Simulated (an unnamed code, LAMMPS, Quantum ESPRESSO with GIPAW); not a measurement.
# From local structure to NMR parameters in Si4Al6Ca4O21

The model is an aluminosilicate glass of 35 atoms, Si4Al6Ca4O21, relaxed by DFT.

| atom | surroundings | further | mean bond (Å) | bridge angle (°) |
| --- | --- | --- | --- | --- |
| Si1 | Q4 | next 4 Al | 1.638 | 135 |
| Si2 | Q4 | next 3 Al, 1 Si | 1.642 | 150 |
| Si3 | Q3 | next 3 Al, 1 Si (an anion bridges three) | 1.637 | 148 |
| Si4 | Q4 | next 3 Al, 2 Si (an anion bridges three) | 1.635 | 136 |
| Ca11 | Ca[6] | - | 2.514 | - |
| Ca12 | Ca[6] | - | 2.507 | - |
| Ca13 | Ca[7] | - | 2.417 | - |
| Ca14 | Ca[5] | - | 2.502 | - |

**Question.** What NMR parameters does DFT with PBE give for these sites (GIPAW shieldings, PAW field gradients)?

To turn shieldings into shifts, lines fitted to measured solids are used. 29Si: δ = (307.4 − σ) / 1.249, zero at TMS, fitted to 10 measured sites in Al2Si2O5(OH)4, Al2SiO5, BaSiO3, Li2Si2O5, LiAlSi2O6, Mg3Si4O10(OH)2, SiO2, SrLi2SiO4 and Zn4Si2O7(OH)2·H2O, with a scatter of 1.5 ppm (standard error over the points kept). Those crystals were relaxed in atoms and cell by the unnamed code on the PAW set used for this model (soft_2). The σ that goes into the line is σ_iso plus the shape term of a spherical sample, 8.1 ppm here. No line is used for 43Ca: fewer than four measured compounds were at hand. The silicon line rests on four-coordinate oxides alone.

σ_iso is given with the printed shape term taken off. C_Q is for 43Ca.

| atom | σ_iso (ppm) | span (ppm) | δ_iso (ppm) | C_Q (MHz) | η_Q |
| --- | --- | --- | --- | --- | --- |
| Si1 | 401.8 | 43.3 | -82.1 | - | - |
| Si2 | 421.4 | 67.5 | -97.8 | - | - |
| Si3 | 414.9 | 97.5 | -92.6 | - | - |
| Si4 | 415.5 | 29.8 | -93.0 | - | - |
| Ca11 | 1019 | 248 | - | 5.07 | 0.78 |
| Ca12 | 1090 | 179 | - | 5.10 | 0.66 |
| Ca13 | 1037 | 112 | - | 3.11 | 0.94 |
| Ca14 | 1111 | 153 | - | -3.91 | 0.42 |

The mean 29Si shift doesn't fall clearly at every step from Q3 to Q4 here (+1.6 ppm per bridge), as the usual order would have it; the next neighbours differ from site to site, which moves the shift too. A cell this small, quenched at 100 K/ps, samples local units but gives no reliable shares of them. Strain and the lack of motion tend to raise the couplings of tetrahedral and modifier sites above measured ones. The cell's shape was held, which leaves principal stresses that differ by up to 6.9 GPa. The response used a single k-point, (¼, ¼, ¼). In tests on three oxide cells of about 25 atoms that left errors of 1 to 3.5 ppm on Si and Al, under 1 ppm on B, Li and H and 5 to 12 ppm on O (r.m.s., against a shifted 2×2×2 mesh); other nuclei were not tested. Spans missed by up to 10 ppm on Si and Al and by tens of ppm on O, so none are given for anions.

Wall times in the study that this comes from, which may hold more runs than are used here (Ca4Al6Si4O21, 35 atoms), on shared hosts:

| program | run | level | k-mesh | cutoff | hardware | wall time |
| --- | --- | --- | --- | --- | --- | --- |
| unnamed code | cell relaxation | PBE | 1×1×1 | 420 eV | 4 threads of Arm Neoverse V1 | 19 s |
| unnamed code | SCF and fields at the nuclei | PBE | 2×2×2 | 420 eV | 2 threads of Intel Xeon at 2.30GHz | 19 s |

Each time is that of one step. Some steps read the files of earlier runs, which need not all be listed here.

[Hosts, paths, dates, database ids (printed as entryN), source tags and the programs' standing remarks are cut or masked in the printed files.]

[Where a shifted k mesh is named, it is that of the shielding runs; field gradients and relaxations by the unnamed code can have run on the unshifted mesh.]

[This study's Quantum ESPRESSO runs used a patched development version (8.0dev).]
